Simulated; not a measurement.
# The 1T-VSe2 monolayer between two gates, part 3 of 3

How does the 1T-VSe2 monolayer take up charge from its gate?

Plane-wave DFT, PBE-D3(BJ), built-in PAW.

So far. Step 6 (Gated layer, added electrons -4×10¹³ per cm²): Against the uncharged case this takes -1.09 V.

**7. Gated layer, added electrons -7×10¹³ per cm²**

Contents of input.yaml:

```yaml
crystal:
  lattice:
    - [3.2854127638, 0.0, 0.0]
    - [-1.6427063819, 2.8452509154, 0.0]
    - [0.0, 0.0, 36.6778718319]
  atoms:
    - { symbol: Se, position: [0.6666666667, 0.3333333333, 0.4566786229], spin: -0.03 }
    - { symbol: V, position: [0.0, 0.0, 0.5], spin: 0.41 }
    - { symbol: Se, position: [0.3333333333, 0.6666666667, 0.5433213771], spin: -0.03 }
  periodic: [true, true, false]
  symmetry: { detect: true }
magnetization:
  spin_polarized: true
total_charge: 0.065434
kpoints:
  mp_grid: { grid: [48, 48, 1] }
  band_path:
    path: [[0, 0, 0], [0.5, 0, 0], [0.33333333, 0.33333333, 0], [0, 0, 0]]
    npoints: 16
hamiltonian:
  xc: pbe
  dispersion: d3bj
scf:
  occupations: { method: fermi_dirac, width: 0.02585 }
  convergence: { dr2_threshold: 1.0e-10 }
output:
  forces: true
  eigenvalues: true
  write_potential: true
  write_density: true
  volumetric_format: npy
external_charges:
  - { charge: 0, barrier: 10, axis: 3, height: 22.428, sigma: 0.25 }
  - { charge: -0.032717, axis: 3, height: 23.928, sigma: 0.33 }
  - { charge: 0, barrier: 10, axis: 3, height: 14.25, sigma: 0.25 }
  - { charge: -0.032717, axis: 3, height: 12.75, sigma: 0.33 }
```

The run is started by

```sh
> dft run input.yaml --threads 4 --pin off --max-ram 12288MiB --backend cpu --events-out ev --progress --plain --runs-dir out
```

Numbers of over 12 decimals in the logs are rounded to 6 here.

What it wrote:

```text
[...]
Crystal: 3 atoms, lattice volume = 342.858 Å³
Basis set: ecut = 420 eV, 6807 PW (Γ), exchange–correlation on 48×48×500 points (8 copies of the dense FFT grid, shifted against one another)
Bands: 28, of which v1, the nominal top of the filled ones, is band 22 counted from 1 (21 counted from 0)
Symmetry: 6 space group operations
k-points: 217 of 2304 (time reversal used)
[...]
k-point 0 ↑: bands = [... 18 lower, -8.8110, -8.6317, -6.8875, -6.8875, -6.8127, -5.4629, -5.4629, -3.1389, ... 2 higher]
  k-point 1 ↑: bands = [... 18 lower, -8.8091, -8.5618, -6.9033, -6.8995, -6.8188, -5.4800, -5.4565, -3.1765, ... 2 higher]
  k-point 2 ↑: bands = [... 18 lower, -8.8036, -8.4504, -6.9594, -6.9343, -6.8305, -5.5260, -5.4390, -3.2825, ... 2 higher]
  k-point 216 ↓: bands = [... 18 lower, -11.1563, -9.9669, -9.2273, -9.2273, -5.3993, -5.3993, -5.3161, -3.8846, ... 2 higher]
[key lines of the parts left out:]
SCF converged after 13 iterations
Magnetization: 0.5543 μB (22.7444 up, 22.1902 down)
Free energy (F): -13853.175905 eV
Fermi energy:    -6.570994 eV
```

It took 3.1 min on 4 threads of Arm Neoverse V1, shared host; peak memory 2.9 GiB.

Against the uncharged case this takes -1.92 V.

**8. Gated layer, added electrons -11×10¹³ per cm²**

Edit input.yaml of step 7 so:

```diff
@@ -13,3 +13,3 @@
   spin_polarized: true
-total_charge: 0.065434
+total_charge: 0.102826
 kpoints:
@@ -33,4 +33,4 @@
   - { charge: 0, barrier: 10, axis: 3, height: 22.428, sigma: 0.25 }
-  - { charge: -0.032717, axis: 3, height: 23.928, sigma: 0.33 }
+  - { charge: -0.051413, axis: 3, height: 23.928, sigma: 0.33 }
   - { charge: 0, barrier: 10, axis: 3, height: 14.25, sigma: 0.25 }
-  - { charge: -0.032717, axis: 3, height: 12.75, sigma: 0.33 }
+  - { charge: -0.051413, axis: 3, height: 12.75, sigma: 0.33 }
```

What it wrote:

```text
[...]
Crystal: 3 atoms, lattice volume = 342.858 Å³
Basis set: ecut = 420 eV, 6807 PW (Γ), exchange–correlation on 48×48×500 points (8 copies of the dense FFT grid, shifted against one another)
Bands: 28, of which v1, the nominal top of the filled ones, is band 22 counted from 1 (21 counted from 0)
Symmetry: 6 space group operations
k-points: 217 of 2304 (time reversal used)
[...]
k-point 0 ↑: bands = [... 18 lower, -9.9000, -9.6533, -7.9878, -7.9878, -7.8875, -6.5356, -6.5356, -4.2158, ... 2 higher]
  k-point 1 ↑: bands = [... 18 lower, -9.8981, -9.5951, -8.0030, -7.9996, -7.8941, -6.5526, -6.5296, -4.2533, ... 2 higher]
  k-point 2 ↑: bands = [... 18 lower, -9.8925, -9.4903, -8.0564, -8.0337, -7.9079, -6.5985, -6.5127, -4.3590, ... 2 higher]
  k-point 216 ↓: bands = [... 18 lower, -12.2296, -11.0329, -10.2829, -10.2829, -6.4739, -6.4739, -6.4060, -4.9557, ... 2 higher]
[key lines of the parts left out:]
SCF converged after 13 iterations
Magnetization: 0.5645 μB (22.7309 up, 22.1663 down)
Free energy (F): -13852.915225 eV
Fermi energy:    -7.676786 eV
```

Wall time 3.1 min (4 threads); peak memory 2.9 GiB; 12 min of CPU time.

Running mean over a fixed 2.8 Å (it still follows the layers) of the planar mean; beyond a gate it holds the 10 eV model barrier. Table of electron's electrostatic potential energy less the Fermi level by z:

z (Å), electron's electrostatic potential energy less the Fermi level (eV) and a bar from the least value:
```
        4       17.7 ##############################
        5       17.7 ##############################
        6       17.7 ##############################
        7       17.7 ##############################
        8       17.7 ##############################
        9       17.7 ##############################
       10       17.7 ##############################
       11       17.7 ##############################
       12       17.6 ##############################
       13       16.5 #############################
       14       12.2 #######################
       15        6.2 ################
       16       -0.2 ########
       17       -4.6 ##
       18       -6.6 
       19       -6.5 
       20       -3.1 ####
       21        1.4 ##########
       22        8.5 ###################
       23       13.7 #########################
       24       17.2 #############################
       25       17.6 ##############################
       26       17.7 ##############################
       27       17.7 ##############################
       28       17.7 ##############################
       29       17.7 ##############################
       30       17.7 ##############################
       31       17.7 ##############################
       32       17.7 ##############################
       33       17.7 ##############################
```

Against the uncharged case this takes -3.02 V.

**9. Gated layer, added electrons 2×10¹³ per cm²**

input.yaml, the sections that differ from step 8:

```yaml
total_charge: -0.018696
output:
  forces: true
  eigenvalues: true
  dos: { projected: true, e_range: [-3, 3], de: 0.01 }
  write_potential: true
  write_density: true
  volumetric_format: npy
  elf: true
external_charges:
  - { charge: 0, barrier: 10, axis: 3, height: 22.428, sigma: 0.25 }
  - { charge: 0.009348, axis: 3, height: 23.928, sigma: 0.33 }
  - { charge: 0, barrier: 10, axis: 3, height: 14.25, sigma: 0.25 }
  - { charge: 0.009348, axis: 3, height: 12.75, sigma: 0.33 }
# crystal, magnetization, kpoints, hamiltonian, scf: as in step 8
```

What it wrote:

```text
[...]
Crystal: 3 atoms, lattice volume = 342.858 Å³
Basis set: ecut = 420 eV, 6807 PW (Γ), exchange–correlation on 48×48×500 points (8 copies of the dense FFT grid, shifted against one another)
Bands: 28, of which v1, the nominal top of the filled ones, is band 23 counted from 1 (22 counted from 0)
Symmetry: 6 space group operations
k-points: 217 of 2304 (time reversal used)
[...]
k-point 0 ↑: bands = [... 19 lower, -6.3615, -4.4337, -4.4337, -4.4176, -3.0759, -3.0759, -0.7410, -0.7410, ... 1 higher]
  k-point 1 ↑: bands = [... 19 lower, -6.2448, -4.4523, -4.4464, -4.4213, -3.0932, -3.0689, -0.7790, -0.7484, ... 1 higher]
  k-point 2 ↑: bands = [... 19 lower, -6.1254, -4.5169, -4.4831, -4.4258, -3.1395, -3.0496, -0.8857, -0.7697, ... 1 higher]
  k-point 216 ↓: bands = [... 19 lower, -7.5946, -6.8796, -6.8796, -3.0122, -3.0122, -2.8954, -1.5029, -1.5029, ... 1 higher]
[key lines of the parts left out:]
SCF converged after 13 iterations
Magnetization: 0.5221 μB (22.7704 up, 22.2483 down)
Free energy (F): -13853.621466 eV
Fermi energy:    -4.111972 eV
```

Elapsed: 3 min, on 4 threads; peak memory 2.9 GiB; 12 min of CPU time.

The density of states has structure finer than the step of the table below, so its rows give means over 0.2 eV, whole bins alone (the curve runs from -3 to 1.99 eV). Peaks (eV: height): total -2.38: 6.34, -2.08: 6.68, -0.32: 5.72, 0.65: 6.26, 1.00: 12.2, 1.18: 7.36, 1.57: 8.64; up -2.38: 3.94, -2.23: 3.86, -0.32: 5.11, 0.65: 5.80, 0.76: 4.27, 1.00: 9.65; down -2.34: 3.71, -2.08: 5.52, 0.22: 5.10, 1.18: 6.76, 1.39: 2.98, 1.57: 8.64.

The density of states by energy, zero at the Fermi level; means over each step; values in states/eV a cell:

```csv
energy (eV),total,up,down
-2.8,3.24,1.62,1.63
-2.6,3.39,1.77,1.62
-2.4,4.54,2.28,2.25
-2.2,4.03,2.13,1.90
-2.0,2.89,1.11,1.78
-1.8,2.31,1.21,1.10
-1.6,2.32,1.04,1.29
-1.4,1.26,0.648,0.610
-1.2,1.30,0.737,0.560
-1.0,1.46,0.699,0.757
-0.8,1.12,0.715,0.409
-0.6,1.24,0.864,0.378
-0.4,2.41,1.83,0.577
-0.2,1.57,0.876,0.694
0.0,1.54,0.626,0.914
0.2,2.19,0.496,1.69
0.4,0.967,0.308,0.659
0.6,3.41,2.92,0.490
0.8,2.82,2.39,0.437
1.0,6.07,3.98,2.09
1.2,3.88,0.512,3.37
1.4,1.88,0,1.88
1.6,2.71,0,2.71
1.8,0.518,0.518,0
```

Against the uncharged case this takes +0.54 V.

**10. Gated layer, added electrons 6×10¹³ per cm²**

Edit input.yaml of step 9 so:

```diff
@@ -13,3 +13,3 @@
   spin_polarized: true
-total_charge: -0.018696
+total_charge: -0.056086
 kpoints:
@@ -35,4 +35,4 @@
   - { charge: 0, barrier: 10, axis: 3, height: 22.428, sigma: 0.25 }
-  - { charge: 0.009348, axis: 3, height: 23.928, sigma: 0.33 }
+  - { charge: 0.028043, axis: 3, height: 23.928, sigma: 0.33 }
   - { charge: 0, barrier: 10, axis: 3, height: 14.25, sigma: 0.25 }
-  - { charge: 0.009348, axis: 3, height: 12.75, sigma: 0.33 }
+  - { charge: 0.028043, axis: 3, height: 12.75, sigma: 0.33 }
```

What it wrote:

```text
[...]
Crystal: 3 atoms, lattice volume = 342.858 Å³
Basis set: ecut = 420 eV, 6807 PW (Γ), exchange–correlation on 48×48×500 points (8 copies of the dense FFT grid, shifted against one another)
Bands: 28, of which v1, the nominal top of the filled ones, is band 23 counted from 1 (22 counted from 0)
Symmetry: 6 space group operations
k-points: 217 of 2304 (time reversal used)
[...]
k-point 0 ↑: bands = [... 19 lower, -5.3201, -3.3641, -3.3537, -3.3537, -2.0283, -2.0283, 0.3124, 0.3124, ... 1 higher]
  k-point 1 ↑: bands = [... 19 lower, -5.2150, -3.3792, -3.3667, -3.3610, -2.0457, -2.0210, 0.2743, 0.3051, ... 1 higher]
  k-point 2 ↑: bands = [... 19 lower, -5.0984, -3.4451, -3.4043, -3.3649, -2.0920, -2.0007, 0.1671, 0.2838, ... 1 higher]
  k-point 216 ↓: bands = [... 19 lower, -6.5530, -5.8494, -5.8494, -1.9661, -1.9661, -1.8354, -0.4582, -0.4582, ... 1 higher]
[key lines of the parts left out:]
SCF converged after 12 iterations
Magnetization: 0.5033 μB (22.7797 up, 22.2764 down)
Free energy (F): -13853.757529 eV
Fermi energy:    -3.033249 eV
```

Wall time 2.9 min (4 threads); peak memory 2.9 GiB; 12 min of CPU time.

The density of states has structure finer than the step of the table below, so its rows give means over 0.1 eV, whole bins alone (the curve runs from -3 to 1.99 eV). Peaks (eV: height): total -2.25: 6.35, -2.10: 6.64, 0.65: 7.40, 0.73: 6.20, 0.98: 10.8, 1.17: 6.21, 1.54: 6.79; up -2.43: 3.86, -2.25: 4.61, -0.34: 4.18, 0.65: 6.97, 0.73: 5.82, 0.98: 8.44; down -2.38: 3.19, -2.10: 5.49, 0.19: 4.62, 1.11: 4.55, 1.17: 6.21, 1.36: 2.81, 1.54: 6.79.

Table of density of states by energy, zero at the Fermi level; means over each step; values in states/eV a cell:

```csv
energy (eV),total,up,down
-2.9,3.41,1.64,1.77
-2.8,3.10,1.54,1.55
-2.7,3.20,1.65,1.55
-2.6,3.52,1.86,1.66
-2.5,3.97,2.08,1.89
-2.4,5.06,2.54,2.52
-2.3,4.35,2.47,1.88
-2.2,3.87,2.09,1.78
-2.1,3.89,1.16,2.73
-2.0,2.31,1.12,1.19
-1.9,2.25,1.13,1.11
-1.8,2.48,1.34,1.14
-1.7,2.67,1.21,1.46
-1.6,2.01,0.888,1.12
-1.5,1.28,0.636,0.639
-1.4,1.13,0.607,0.526
-1.3,1.18,0.651,0.530
-1.2,1.29,0.724,0.564
-1.1,1.53,0.926,0.606
-1.0,1.40,0.553,0.843
-0.9,1.20,0.630,0.565
-0.8,1.07,0.715,0.360
-0.7,1.06,0.760,0.299
-0.6,1.29,0.872,0.420
-0.5,1.61,1.07,0.547
-0.4,2.29,1.70,0.593
-0.3,2.29,1.64,0.648
-0.2,1.51,0.790,0.717
-0.1,1.49,0.684,0.807
0.0,1.57,0.612,0.959
0.1,1.91,0.549,1.36
0.2,2.46,0.485,1.97
0.3,1.15,0.404,0.750
0.4,0.907,0.290,0.616
0.5,1.71,1.18,0.537
0.6,3.40,2.93,0.468
0.7,4.80,4.40,0.401
0.8,2.33,1.93,0.402
0.9,3.96,2.42,1.54
1.0,7.80,5.44,2.36
1.1,4.92,1.47,3.44
1.2,3.41,0.0983,3.32
1.3,1.42,0,1.42
1.4,2.11,0,2.11
1.5,3.45,0,3.45
1.6,1.98,0,1.98
1.7,0.228,0.145,0.0831
1.8,0.716,0.716,0
1.9,0.869,0.813,0.0554
```

Against the uncharged case this takes +1.62 V.

**11. The series together**

This step: plane-wave DFT, PBE-D3(BJ), built-in PAW; charging by gates.

The potential behind each gate is read from every run and counted from the uncharged case.

Voltage on the gate against the layer's Fermi level, from the uncharged case, mean of the two gates. The gate voltage by added electrons:

```csv
added electrons (10¹³ per cm²),gate voltage (V)
-11.00,-3.02
-7.00,-1.92
-4.00,-1.09
-2.00,-0.545
-1.00,-0.272
0.00,0
2.00,0.543
6.00,1.62
```

Charge step over voltage step between neighbouring densities. The total capacitance by added electrons:

```csv
added electrons (10¹³ per cm²),total capacitance (µF/cm²)
-9.00,5.80
-5.50,5.83
-3.00,5.86
-1.50,5.87
-0.50,5.88
1.00,5.90
4.00,5.94
```

The total moment by added electrons:

```csv
added electrons (1e13 /cm²),total moment (μB)
-11.00,0.565
-7.00,0.554
-4.00,0.544
-2.00,0.536
-1.00,0.533
0.00,0.529
2.00,0.522
6.00,0.503
```

By hand: 10¹³ electrons per cm² are 0.001 e/Å², which by Gauss's law end a field of 0.181 V/Å. At 11×10¹³ holes per cm², shared by two gates, the field towards a gate is 0.995 V/Å, which over the 4 Å from the outer atoms would drop 3.98 V; the run needs 3.02 V.

**12. A changed input**

This step: plane-wave DFT, PBE-D3(BJ), built-in PAW.

A run with a changed input: it repeats the earlier run at -1 × 10¹³ added electrons per cm² with scf.convergence.dr2_threshold from 1e-10 to 1e-05 and accuracy to low.

input.yaml, the sections that differ from step 10:

```yaml
total_charge: 0.009348
scf:
  occupations: { method: fermi_dirac, width: 0.02585 }
  convergence: { dr2_threshold: 1.0e-05 }
output:
  forces: true
  eigenvalues: true
  write_potential: true
  write_density: true
  volumetric_format: npy
external_charges:
  - { charge: 0, barrier: 10, axis: 3, height: 22.428, sigma: 0.25 }
  - { charge: -0.004674, axis: 3, height: 23.928, sigma: 0.33 }
  - { charge: 0, barrier: 10, axis: 3, height: 14.25, sigma: 0.25 }
  - { charge: -0.004674, axis: 3, height: 12.75, sigma: 0.33 }
accuracy: low
# crystal, magnetization, kpoints, hamiltonian: as in step 10
```

What it wrote:

```text
Warning: scf.convergence.dr2_threshold = 1e-5 eV is looser than this run's default, which is 1e-7 eV or tighter. The error in the forces grows as the threshold's square root, so leave the key out unless less accurate forces are enough
[...]
Crystal: 3 atoms, lattice volume = 342.858 Å³
Basis set: ecut = 420 eV, 6807 PW (Γ), exchange–correlation on 48×48×500 points (8 copies of the dense FFT grid, shifted against one another)
Bands: 28, of which v1, the nominal top of the filled ones, is band 22 counted from 1 (21 counted from 0)
Symmetry: 6 space group operations
k-points: 217 of 2304 (time reversal used)
[...]
Starting moments: Σ|m| = 0.47 μB on 3 of 3 sites
[...]
SCF iter   1: F=—  HF=-13852.663705 eV  |F-HF|=—  |Δ(HF+E_count)|=         —  Δρ=8.32e-3 (↑8.32e-3 ↓7.17e-3)  dr2=1.72e0  dr2_m=7.63e-3  M=0.299 μB ∫|m|=0.364 μB  β_m=0.30  ethr=3.10e-3  ⟨swp⟩=20.3  Hψ=103470  notcnv=0
[...]
SCF iter  10: F=-13853.494493 eV  HF=-13853.494493 eV  |F-HF|=9.58e-9  |Δ(HF+E_count)|=   2.84e-8  Δρ=8.54e-7 (↑8.54e-7 ↓7.39e-7)  dr2=6.89e-9  dr2_m=8.49e-10  M=0.533 μB ∫|m|=0.713 μB  ethr=4.41e-10  ⟨swp⟩=11.1  Hψ=96531  notcnv=0
SCF 1 converged in 10 iterations: F = -13853.494493 eV  dr2 = 6.89e-9
[...]
SCF converged after 10 iterations
an eigenvalue changed by more than its tolerance at an iteration that met the thresholds in force, so the SCF went on 1 time: the last check found none over its tolerance
Magnetization: 0.5330 μB (22.7618 up, 22.2288 down)
Absolute magnetization: 0.7096 μB (∫|ρ↑−ρ↓|, with the PAW one-centre terms)
[...]
Per-site moments (μB) at R_I (Å): [(-0.028609, 1.020693), (0.511309, 1.020693), (-0.028609, 1.020693)]
Free energy (F): -13853.494493 eV
[...]
Internal energy: -13853.491174 eV  (E = F + TS)
E sigma→0 (E₀):  -13853.492834 eV
Entropy (-TS):   -0.003318 eV (-1.106 meV/atom)
Fermi energy:    -4.927325 eV
[...]
--- Forces (eV/Å), atoms and charges each counted from 1 ---
  atom   1  Se     0.00000000     0.00000000     0.11433880
  atom   2  V      0.00000000    -0.00000000    -0.00000042
  atom   3  Se     0.00000000    -0.00000000    -0.11428651
  external charge   1     0.00000000     0.00000000     0.12999059
  external charge   2     0.00000000     0.00000000    -0.00021209
  external charge   3     0.00000000     0.00000000    -0.13004242
  external charge   4     0.00000000     0.00000000     0.00021209
  max |Σ_I F_I| component, the external charges' with the atoms': 4.01e-8 eV/Å
--- Band table (eV; the first three rows and the last of 434) ---
  k-point 0 ↑: bands = [... 18 lower, -7.1900, -7.1136, -5.2476, -5.2476, -5.2119, -3.8671, -3.8671, -1.5361, ... 2 higher]
  k-point 1 ↑: bands = [... 18 lower, -7.1881, -7.0166, -5.2647, -5.2600, -5.2169, -3.8843, -3.8604, -1.5740, ... 2 higher]
  k-point 2 ↑: bands = [... 18 lower, -7.1827, -6.8981, -5.3262, -5.2960, -5.2240, -3.9306, -3.8416, -1.6804, ... 2 higher]
  k-point 216 ↓: bands = [... 18 lower, -9.5600, -8.3811, -7.6578, -7.6578, -3.8036, -3.8036, -3.6977, -2.2925, ... 2 higher]
```

It took 3.1 min on 4 threads; peak memory 2.9 GiB.

```csv
quantity,this run,earlier run,difference
total moment (μB),0.5330,0.5330,2.3e-5
"potential beyond the upper barrier and gate, less the barrier, from the Fermi level (eV)",4.927,4.927,-8.7e-5
```

Nothing in the table moves by 0.01 in its unit. The run took 10 SCF cycles against 13.

The change did no harm here.

**13. A changed input**

This step: plane-wave DFT, PBE-D3(BJ), built-in PAW, but for the change named below.

An input spoilt on purpose, to show how the run answers: it repeats the earlier run at -1 × 10¹³ added electrons per cm² with magnetization from spin_polarized: true removed and crystal.atoms[0].spin to 2.0, and scf.max_iter set to 100.

input.yaml, the sections that differ from step 12:

```yaml
crystal:
  lattice:
    - [3.2854127638, 0.0, 0.0]
    - [-1.6427063819, 2.8452509154, 0.0]
    - [0.0, 0.0, 36.6778718319]
  atoms:
    - { symbol: Se, position: [0.6666666667, 0.3333333333, 0.4566786229], spin: 2.0 }
    - { symbol: V, position: [0.0, 0.0, 0.5], spin: 0.41 }
    - { symbol: Se, position: [0.3333333333, 0.6666666667, 0.5433213771], spin: -0.03 }
  periodic: [true, true, false]
  symmetry: { detect: true }
scf:
  occupations: { method: fermi_dirac, width: 0.02585 }
  convergence: { dr2_threshold: 1.0e-10 }
  max_iter: 100
# total_charge, kpoints, hamiltonian, output, external_charges: as in step 12
# magnetization: removed
# accuracy: removed
```

What it wrote:

```text
Error: inconsistent input (magnetization.spin_polarized): false but per-atom `spin:`, `per_species`, `initial_magnetization`, `magnetic_field`, or `spin_locking` is set
```

Wall time 0.02 s (4 threads); peak memory 0.033 GiB.

The program refused the input before any cycle.

The program's message: “Error: inconsistent input (magnetization.spin_polarized): false but per-atom `spin:`, `per_species`, `initial_magnetization`, `magnetic_field`, or `spin_locking` is set”

The fault put into the input: a moment without spin polarisation.

**14. Outcome**

```yaml
gap_with_uncharged_gates: none
gate_voltage_at_11x1e13_holes_per_cm2: -3.02 V
gate_voltage_at_6x1e13_electrons_per_cm2: +1.62 V
total_capacitance_near_9x1e13_holes_per_cm2: 5.80 µF/cm²
```

**Reading.** Putting 11×10¹³ holes per cm² on the layer takes -3.02 V on the gates; how far the Fermi level moves against the bands is taken for single layers without spin and with an even electron count alone. Plates 4 Å apart on both sides would give 4.43 µF/cm² in vacuum; the computed total runs from 5.8 to 5.94 µF/cm². A value over that of the plates means that the screening charge has its centre outside the outer atoms; a low density of states works the other way. The moment changes from 0.56 to 0.50 μB over the range of doping. Few carriers sample few k-points, so the slopes at the lowest densities depend on the mesh and on the temperature. The gates are charged sheets behind model barriers, not atoms. The magnetic order is the one reached from the typed start; other orders were not compared. Spin-orbit coupling is left out.

[Logs are printed without paths, hosts, clocks, repeated set-up lines and the standing remarks that a program may print on its own settings, such as how far it seeks lower states.]

[Hosts, paths, dates, database ids (printed as entryN), source tags and the programs' standing remarks are cut or masked in the printed files.]

[Maps of the electrostatic potential energy from the program leave out the sawtooth potential of an applied field or a dipole correction, so their vacuum need not be flat; planar profiles and work functions include it.]

[The density of states shown here was stored with 400 of the rows of the run's finer table, so its peaks can read low, often by over a quarter, or be missed, and its means over a window can be off by a tenth or more.]
